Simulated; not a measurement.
# Simulated STM of Zr(0001)-c(4x2)-Ag, fcc site, part 2 of 3

Aim: Tersoff-Hamann images and vacuum spectra of Zr(0001)-c(4x2)-Ag, fcc site.

Plane-wave DFT, LDA, built-in PAW (the session's first sound run).

So far. Step 2 (Relaxation): The work function of the upper face is 4.23 eV.

## Step 3: Band densities for the images

This step: plane-wave DFT, LDA, built-in PAW; Tersoff-Hamann images.

In the Tersoff-Hamann model the current follows the density of the states between the Fermi level and the bias, at the tip's place. That density is a faint tail, so the mesh is dense, empty bands are added and converged tightly, and narrow windows give the spectrum.

File input.yaml:

```yaml
crystal:
  lattice:
    - [6.46, 0.0, 0.0]
    - [0.0, 5.5945241084, 0.0]
    - [0.0, 0.0, 27.3961377752]
  atoms:
    - { symbol: Zr, position: [0.0, 0.33333333, 0.3102627118] }
    - { symbol: Zr, position: [0.25, 0.83333333, 0.3102627118] }
    - { symbol: Zr, position: [0.5, 0.33333333, 0.3102627118] }
    - { symbol: Zr, position: [0.75, 0.83333333, 0.3102627118] }
    - { symbol: Zr, position: [0.0, 0.0, 0.4041699268] }
    - { symbol: Zr, position: [0.25, 0.5, 0.4041699268] }
    - { symbol: Zr, position: [0.5, 0.0, 0.4041699268] }
    - { symbol: Zr, position: [0.75, 0.5, 0.4041699268] }
    - { symbol: Zr, position: [-0.0057430624, 0.3323110199, 0.4979053034] }
    - { symbol: Zr, position: [0.25, 0.8473209234, 0.4951608379] }
    - { symbol: Zr, position: [0.5057430624, 0.3323110199, 0.4979053034] }
    - { symbol: Zr, position: [0.75, 0.8169571575, 0.4960018247] }
    - { symbol: Zr, position: [-0.004278647, -0.0059044909, 0.5831583617] }
    - { symbol: Zr, position: [0.25, 0.5142428201, 0.5821330955] }
    - { symbol: Zr, position: [0.504278647, -0.0059044909, 0.5831583617] }
    - { symbol: Zr, position: [0.75, 0.4967581525, 0.5873464302] }
    - { symbol: Ag, position: [0.25, 0.1782209537, 0.6569085464] }
kpoints:
  mp_grid: { grid: [10, 12, 1] }
hamiltonian:
  xc: lda
scf:
  occupations: { method: fermi_dirac, width: 0.05 }
  convergence: { dr2_threshold: 1.0e-09 }
  n_extra_bands: 33
efield:
  axis: 3
  dipole_correction: true
  ramp_position: 0.97
  ramp_width: 0.06
output:
  band_densities:
    - { e_range: [-0.2, 0] }
    - { e_range: [-0.7, 0] }
    - { e_range: [-1.5, 0] }
    - { e_range: [0, 0.2] }
    - { e_range: [0, 0.7] }
    - { e_range: [0, 1.5] }
    - { e_range: [-2.0, -1.8] }
    - { e_range: [-1.8, -1.6] }
    - { e_range: [-1.6, -1.4] }
    - { e_range: [-1.4, -1.2] }
    - { e_range: [-1.2, -1.0] }
    - { e_range: [-1.0, -0.8] }
    - { e_range: [-0.8, -0.6] }
    - { e_range: [-0.6, -0.4] }
    - { e_range: [-0.4, -0.2] }
    - { e_range: [0.2, 0.4] }
    - { e_range: [0.4, 0.6] }
    - { e_range: [0.6, 0.8] }
    - { e_range: [0.8, 1.0] }
    - { e_range: [1.0, 1.2] }
    - { e_range: [1.2, 1.4] }
    - { e_range: [1.4, 1.6] }
    - { e_range: [1.6, 1.8] }
    - { e_range: [1.8, 2.0] }
  band_residual_tolerance: 0.0001
  dos: { projected: true, e_range: [-5, 4] }
  write_potential: true
  write_density: true
  volumetric_format: npy
```

On the command line:

```sh
$ dft run input.yaml --threads 4 --pin off --max-ram 6144MiB --backend cpu --events-out ev --progress --plain --runs-dir out
```

Numbers of over 12 decimals in the logs are rounded to 6 here.

Output:

```text
[...]
Crystal: 17 atoms, lattice volume = 990.114 Å³
Basis set: ecut = 420 eV, 19389 PW (Γ)
Bands: 139, of which v1, the nominal top of the filled ones, is band 106 counted from 1 (105 counted from 0)
Symmetry: 2 space group operations
[...]
k-points: 42 of 120 (time reversal used)
[...]
SCF iter   1: F=—  HF=-72688.976983 eV  |F-HF|=—  |Δ(HF+E_count)|=         —  Δρ=6.59e-3  dr2=5.93e0  ethr=1.77e-3  p=0.083 e·Å  D=1.52e-2 V/Å  ΔV_dip=-0.42 eV  dr2_dipole=1.72e0  V_vac-E_F(+/−)=4.07/4.48 eV  ⟨swp⟩=9.6  Hψ=26995  notcnv=0  defer=32
[...]
SCF iter  11: F=-72688.854999 eV  HF=-72688.854999 eV  |F-HF|=2.04e-10  |Δ(HF+E_count)|=    0.00e0  Δρ=1.36e-7  dr2=4.64e-10  ethr=1.00e-12  p=0.040 e·Å  D=7.28e-3 V/Å  ΔV_dip=-0.20 eV  dr2_dipole=1.44e-14  V_vac-E_F(+/−)=4.23/4.43 eV  ⟨swp⟩=22.9  Hψ=19795  notcnv=0
SCF 1 converged in 11 iterations: F = -72688.854999 eV  dr2 = 4.64e-10
[...]
NSCF: frozen V_eff on 42 k-points
efield: sawtooth ramp at fractional position 0.9700 (kept from the solve that this one continues, or follows in the run), width 0.0600; the density the first Hamiltonian is built on has a dipole p = 0.040 e·Å; the dipole correction subtracts the counter field D = 7.28e-3 V/Å, which shifts the + side's vacuum level by -0.20 eV against the − side's; the planar-averaged density in the ramp window peaks in size at 5.5e-7 e/Å³
WARN: The input density's exchange-correlation potential varies sharply where the density is thin. Do not read a vacuum level from v_tot or v_xc, or from such a field of the output density. On a cell that repeats whose density bears no net charge and no dipole along the vacuum's axis use v_es (v_loc + v_h of the components); under efield.dipole_correction with no amplitude use v_es + v_field, which holds any external [...]
SCF converged after 11 iterations
the last check of whether an eigenvalue changes by more than its tolerance under the output density was not made (no_room)
Free energy (F): -72688.854999 eV
[...]
Internal energy: -72688.644166 eV  (E = F + TS)
E sigma→0 (E₀):  -72688.749582 eV
Entropy (-TS):   -0.210833 eV (-12.402 meV/atom)
Fermi energy:    2.910235 eV
Dipole field:    D = 0.007284 V/Å  (p = 0.039858 e·Å, saw-weighted, corrected)
Work function:   Φ+ = 4.2258 eV   Φ− = 4.4253 eV
[...]
--- Band table (eV; the first three rows and the last of 42) ---
  k-point 0: bands = [... 102 lower, 2.6353, 2.8633, 3.0304, 3.1163, 3.1588, 3.1728, 3.1805, 3.4545, ... 29 higher]
  k-point 1: bands = [... 102 lower, 2.7605, 2.8601, 3.0243, 3.1074, 3.1196, 3.3334, 3.3616, 3.3846, ... 29 higher]
  k-point 2: bands = [... 102 lower, 2.9183, 2.9189, 3.0331, 3.2017, 3.2661, 3.3293, 3.3311, 3.4288, ... 29 higher]
  k-point 41: bands = [... 102 lower, 2.4573, 2.4984, 2.5338, 2.6606, 2.6654, 2.6819, 2.7168, 3.0530, ... 29 higher]
--- Band densities, each state counted as filled ---
  window                                       electrons  max residual (eV)  cut levels
  e_range: [-0.2, 0]                            5.633333             3.2e-6           0
  e_range: [-0.7, 0]                           14.200000             3.2e-6           0
  e_range: [-1.5, 0]                           32.966667             3.2e-6           0
  e_range: [0, 0.2]                             4.850000             1.1e-5           0
  e_range: [0, 0.7]                            18.383333             3.3e-5           0
  e_range: [0, 1.5]                            42.283333             2.8e-5           0
  e_range: [-2, -1.8]                           4.266667             2.2e-6           0
  e_range: [-1.8, -1.6]                         3.583333             2.4e-6           0
  e_range: [-1.6, -1.4]                         2.866667             1.8e-6           0
  e_range: [-1.4, -1.2]                         3.633333             2.4e-6           0
  e_range: [-1.2, -1]                           4.416667             2.0e-6           0
  e_range: [-1, -0.8]                           5.816667             2.2e-6           0
  e_range: [-0.8, -0.6]                         5.533333             2.5e-6           0
  e_range: [-0.6, -0.4]                         2.400000             2.5e-6           0
  e_range: [-0.4, -0.2]                         3.733333             2.5e-6           0
  e_range: [0.2, 0.4]                           6.116667             2.1e-5           0
  e_range: [0.4, 0.6]                           4.750000             2.3e-5           0
  e_range: [0.6, 0.8]                           5.633333             3.5e-5           0
  e_range: [0.8, 1]                             7.366667             2.9e-5           0
  e_range: [1, 1.2]                             6.266667             3.2e-5           0
  e_range: [1.2, 1.4]                           4.800000             2.7e-5           0
  e_range: [1.4, 1.6]                           5.300000             2.4e-5           0
  e_range: [1.6, 1.8]                           4.683333             2.3e-6           0
  e_range: [1.8, 2]                             3.716667             3.2e-6           0
```

The job ended after 5.6 min (4 threads of Intel Xeon Platinum 8488C (Sapphire Rapids), shared host; peak memory 5.3 GiB).

This step gave:

```
energy at zero smearing        : -72688.7496 eV
work function, upper face      : 4.226 eV
work function, lower face      : 4.425 eV
dipole along the normal        : 0.03986 e·Å
decay constant at -0.2 V       : 1.109 Å⁻¹
decay constant at -0.7 V       : 1.127 Å⁻¹
decay constant at -1.5 V       : 1.168 Å⁻¹
decay constant at +0.2 V       : 1.081 Å⁻¹
decay constant at +0.7 V       : 1.058 Å⁻¹
decay constant at +1.5 V       : 1.014 Å⁻¹
step between the vacuum levels : -0.1996 eV
```

Tip height over the top atom over a1 and a2. Constant current at the density 1.316e-04 e/Å^3, sample bias +1.5 V.

Ten even steps from '0' (2.74 Å) to '9' (3.99 Å):
```
56778888876654321112345
56677777766543211112234
45566666665432210011234
34555665554332100001123
23445555443321100000112
23344444433221000000012
23344444433221000000012
23445555443321100000112
34455555554332100000123
45566666655432110001233
56677777766543211111234
56778888876654321112345
67888998887654322122356
67889999988765432223456
78899999988765432223456
78899999998765432223456
78899999998765432223456
78899999988765432223456
77899999988765432223456
67888998887654322123456
```
Columns: a1 from 0 to 0.978; rows upwards: a2 from 0 to 0.95.

Tip height over the top atom over a1 and a2. Constant current at the density 6.974e-06 e/Å^3, sample bias -0.2 V.

Ten even steps from '0' (3.20 Å) to '9' (3.78 Å):
```
56778888876543211112234
45677887765543211011234
45567777665432110001123
34556666554322100000123
33455555544321100000122
23445555443321000000112
23444554443321000000112
23444555443321100000112
33445555544321100000122
34555665554332110001123
44566666655432211011223
45667777665543211111234
56678888776543221112334
56788888877654322122345
67889999887654322222345
67899999987654322223345
67899999987654322223346
67899999987654322222345
67889999987654322122345
56789999877653221112345
```
Columns: a1 from 0 to 0.978; rows upwards: a2 from 0 to 0.95.

Tip height over the top atom over a1 and a2. Constant current at the density 1.536e-05 e/Å^3, sample bias -0.7 V.

Ten even steps from '0' (3.19 Å) to '9' (3.81 Å):
```
45677888766543211111234
45567777665432110001223
34556666554322100000123
23445555543321100000112
23344444433221000000012
22334444332211000000011
22333443332211000000011
22334444333221000000112
23344444443321100000112
34455555544322110001123
44566666655432211111223
45667777765543211112234
56778888776543321122344
56788998877654322222345
67889999887654322223345
67899999987654322223346
67899999987654322223346
67899999987654322222345
67789999887654321122345
56788888876543221112235
```
Columns: a1 from 0 to 0.978; rows upwards: a2 from 0 to 0.95.

Tip height over the top atom over a1 and a2. Constant current at the density 2.826e-05 e/Å^3, sample bias -1.5 V.

Ten even steps from '0' (3.13 Å) to '9' (3.83 Å):
```
55677787766543211112234
45566776665432211011233
34556666554332110001123
33445555443321100000112
23344444433221000000112
22334444333211000000012
22334444333211000000012
23344444433221000000112
33445555443321100000122
34556666554332110001123
45566776665433211111234
56677887766543221112234
56788888876654322122345
67889999887654322223345
67899999987654332223456
67899999988764432223456
67899999987764332223456
67899999987654332223456
67789999887654322222345
56788888876543321112345
```
Columns: a1 from 0 to 0.978; rows upwards: a2 from 0 to 0.95.

Density over a1 and a2. Constant height 3.5 Å over the top atom, sample bias -1.5 V.

Values in units of 1e-5 e/Å³, 12 rows by 16 columns, each cell a mean:
```
2.7 3.2 3.8 4.1 4.2 4.0 3.6 3.0 2.5 2.0 1.7 1.6 1.6 1.7 2.0 2.3
2.3 2.7 3.0 3.3 3.3 3.2 2.9 2.5 2.1 1.8 1.6 1.4 1.4 1.5 1.7 2.0
2.0 2.2 2.5 2.7 2.7 2.6 2.4 2.1 1.9 1.6 1.4 1.4 1.3 1.4 1.6 1.8
1.9 2.1 2.3 2.4 2.4 2.4 2.2 2.0 1.8 1.5 1.4 1.3 1.3 1.4 1.5 1.7
2.0 2.2 2.4 2.6 2.6 2.5 2.3 2.1 1.8 1.6 1.4 1.4 1.4 1.4 1.6 1.8
2.2 2.5 2.9 3.1 3.1 3.0 2.7 2.4 2.1 1.8 1.6 1.5 1.4 1.5 1.7 2.0
2.7 3.2 3.7 4.0 4.1 3.9 3.5 2.9 2.5 2.0 1.8 1.6 1.6 1.7 2.0 2.4
3.2 3.9 4.6 5.1 5.2 4.9 4.3 3.5 2.9 2.3 2.0 1.8 1.8 1.9 2.3 2.7
3.7 4.5 5.4 6.0 6.1 5.8 5.0 4.0 3.3 2.5 2.1 1.9 1.9 2.0 2.5 3.0
3.9 4.8 5.8 6.5 6.6 6.2 5.4 4.3 3.4 2.6 2.2 1.9 1.9 2.1 2.6 3.2
3.7 4.6 5.5 6.1 6.3 5.9 5.1 4.1 3.3 2.5 2.1 1.9 1.9 2.0 2.5 3.1
3.3 4.0 4.8 5.3 5.4 5.1 4.5 3.6 2.9 2.3 2.0 1.8 1.7 1.9 2.3 2.8
```
Columns: a1 from 0 to 0.978; rows upwards: a2 from 0 to 0.95.

Local density of states 4 A over the top atom against energy, zero at the Fermi level; values in e/(Å³ eV):

```csv
energy (eV),mean over the cell,over Ag (atom 17)
-1.90,2.7e-6,8.6e-6
-1.70,5.1e-6,1.9e-5
-1.50,1.7e-6,5.1e-6
-1.30,4.7e-6,1.6e-5
-1.10,3.2e-6,7.6e-6
-0.90,6.6e-6,1.1e-5
-0.70,5.8e-6,1.2e-5
-0.50,4.2e-6,8.7e-6
-0.30,6.9e-6,1.3e-5
-0.10,1.2e-5,2.0e-5
0.10,1.2e-5,2.2e-5
0.30,1.2e-5,2.7e-5
0.50,1.2e-5,2.5e-5
0.70,2.8e-5,6.5e-5
0.90,7.0e-5,2.1e-4
1.10,5.2e-5,1.5e-4
1.30,3.0e-5,8.3e-5
1.50,7.5e-5,2.4e-4
1.70,4.9e-5,1.4e-4
1.90,1.3e-4,3.6e-4
```

States from -1.5 to 0 eV. Table of planar mean of the window's density by height over the top atom:

```csv
height over the top atom (Å),planar mean of the window's density (e/Å³)
1.50,0.00236
1.75,0.00143
2.00,8.4e-4
2.25,4.9e-4
2.50,2.8e-4
2.75,1.6e-4
3.00,9.0e-5
3.25,5.0e-5
3.50,2.8e-5
3.75,1.6e-5
4.00,8.8e-6
4.25,4.9e-6
4.50,2.7e-6
4.75,1.5e-6
5.00,8.4e-7
5.25,4.7e-7
5.50,2.6e-7
5.75,1.5e-7
6.00,8.1e-8
6.25,4.5e-8
6.50,2.5e-8
6.75,1.4e-8
7.00,7.8e-9
7.25,4.3e-9
```

Projected DOS per atom over height of the atomic layer and energy from the Fermi level. Layers: Zr4 Zr4 Zr4 Zr4 Ag from below.

Ten even steps from '_' (0.0 states/eV) to '@' (16.3 states/eV), each cell a mean:
```
__________
__________
__________
........__
..____..__
..____..__
..________
..________
__________
__..______
__________
__________
__________
__________
__________
__________
__________
__________
__________
__________
________**
________@@
```
Columns: height of the atomic layer (Å) from 8.5 to 18.0 (not evenly spaced); rows upwards: energy from the Fermi level (eV) from -4.97 to 2.17.

Band density in the cb plane at fractional x = 0.250, with atoms of Zr and Ag within 0.2 Å of it.

Ten steps, logarithmic in the rise over the least value, from '0' (0.00 × 1e-2 Å⁻³) to '9' (4.40 × 1e-2 Å⁻³), each cell a mean:
```
97665567766788865566665544432210000000000000
98765567776789975567766554332100000000000000
98765567877888865667776654322100000000000000
98765577888888765677777654321100000000000000
87766678877777666788777654321100000000000000
76778788877766666788776544321100000000000000
76789888877665556789866543321100000000000000
76689888877665556899875443321100000000000000
76679988777665556899864444332100000000000000
66678866666655555678764445432110000000000000
65556655555555544556653466543210000000000000
55455554444555544455542788654210000000000000
55445555444555554455542788654310000000000000
65555555555566554555543576454210000000000000
76555566666677765555554344443210000000000000
```
Columns run along c (16.0 Å, from fractional 0.33 to 0.91 of the cell), rows up along b (5.6 Å). Atoms in or near the plane, at fractional coordinates: Zr at (0.40, 0.50), Zr at (0.50, 0.85), Zr at (0.58, 0.51), Ag at (0.66, 0.18).

Band density in the cb plane at fractional x = 0.250, with atoms of Zr and Ag within 0.2 Å of it.

Ten steps, logarithmic in the rise over the least value, from '0' (0.00 × 1e-2 Å⁻³) to '9' (9.85 × 1e-2 Å⁻³), each cell a mean:
```
98777777777899976677765544432210000000000000
98877777777889976677776554332100000000000000
99877777777889976777776654321100000000000000
98877778878898877788776654321100000000000000
98777788878887767788876654321000000000000000
77788898877777666799876543221000000000000000
77789999877776666799876543321100000000000000
77789999877776667899975443321100000000000000
77789999877766666899974444432110000000000000
76678887776666656688864445543210000000000000
66666666666666555667653466654210000000000000
65555566666666655566543788764311000000000000
65555556666666655556543798764311000000000000
66555666666667665566653576554310000000000000
76666667666778766666654444443210000000000000
```
Columns run along c (16.0 Å, from fractional 0.33 to 0.91 of the cell), rows up along b (5.6 Å). Atoms in or near the plane, at fractional coordinates: Zr at (0.40, 0.50), Zr at (0.50, 0.85), Zr at (0.58, 0.51), Ag at (0.66, 0.18).

Band density in the cb plane at fractional x = 0.250, with atoms of Zr and Ag within 0.2 Å of it.

Values in Å⁻³, 8 rows by 16 columns, each cell a mean:
```
0.12 0.10 0.09 0.09 0.18 0.10 0.08 0.06 0.02 0.01 0.00 0.00 0.00 0.00 0.00 0.00
0.15 0.11 0.09 0.09 0.15 0.12 0.10 0.07 0.03 0.01 0.00 0.00 0.00 0.00 0.00 0.00
0.11 0.10 0.11 0.07 0.10 0.09 0.11 0.09 0.04 0.01 0.00 0.00 0.00 0.00 0.00 0.00
0.09 0.14 0.16 0.08 0.09 0.11 0.13 0.15 0.04 0.01 0.00 0.00 0.00 0.00 0.00 0.00
0.08 0.13 0.18 0.07 0.08 0.10 0.12 0.14 0.03 0.02 0.01 0.00 0.00 0.00 0.00 0.00
0.05 0.06 0.07 0.05 0.05 0.05 0.04 0.04 0.02 0.04 0.01 0.00 0.00 0.00 0.00 0.00
0.04 0.04 0.04 0.04 0.04 0.03 0.03 0.02 0.07 0.08 0.02 0.00 0.00 0.00 0.00 0.00
0.05 0.06 0.05 0.05 0.07 0.04 0.04 0.03 0.02 0.02 0.01 0.00 0.00 0.00 0.00 0.00
```
Columns run along c (16.0 Å, from fractional 0.33 to 0.91 of the cell), rows up along b (5.6 Å). Atoms in or near the plane, at fractional coordinates: Zr at (0.40, 0.50), Zr at (0.50, 0.85), Zr at (0.58, 0.51), Ag at (0.66, 0.18).

By hand: a state at energy E under a flat barrier decays with κ = 0.512 √(barrier in eV) Å⁻¹. For the window at +0.2 V the mean barrier is 4.23 − (+0.10) = 4.13 eV, so κ = 1.04 Å⁻¹ for states at the zone centre; the fit gives 1.08 Å⁻¹. It is larger, as for states with momentum along the surface, which decay faster.

Over the biases and setpoints the corrugation runs from 0.58 to 1.2 Å.

(Continued in part 3 of 3.)

[Logs are printed without paths, hosts, clocks, repeated set-up lines and the standing remarks that a program may print on its own settings, such as how far it seeks lower states.]

[Hosts, paths, dates, database ids (printed as entryN), source tags and the programs' standing remarks are cut or masked in the printed files.]
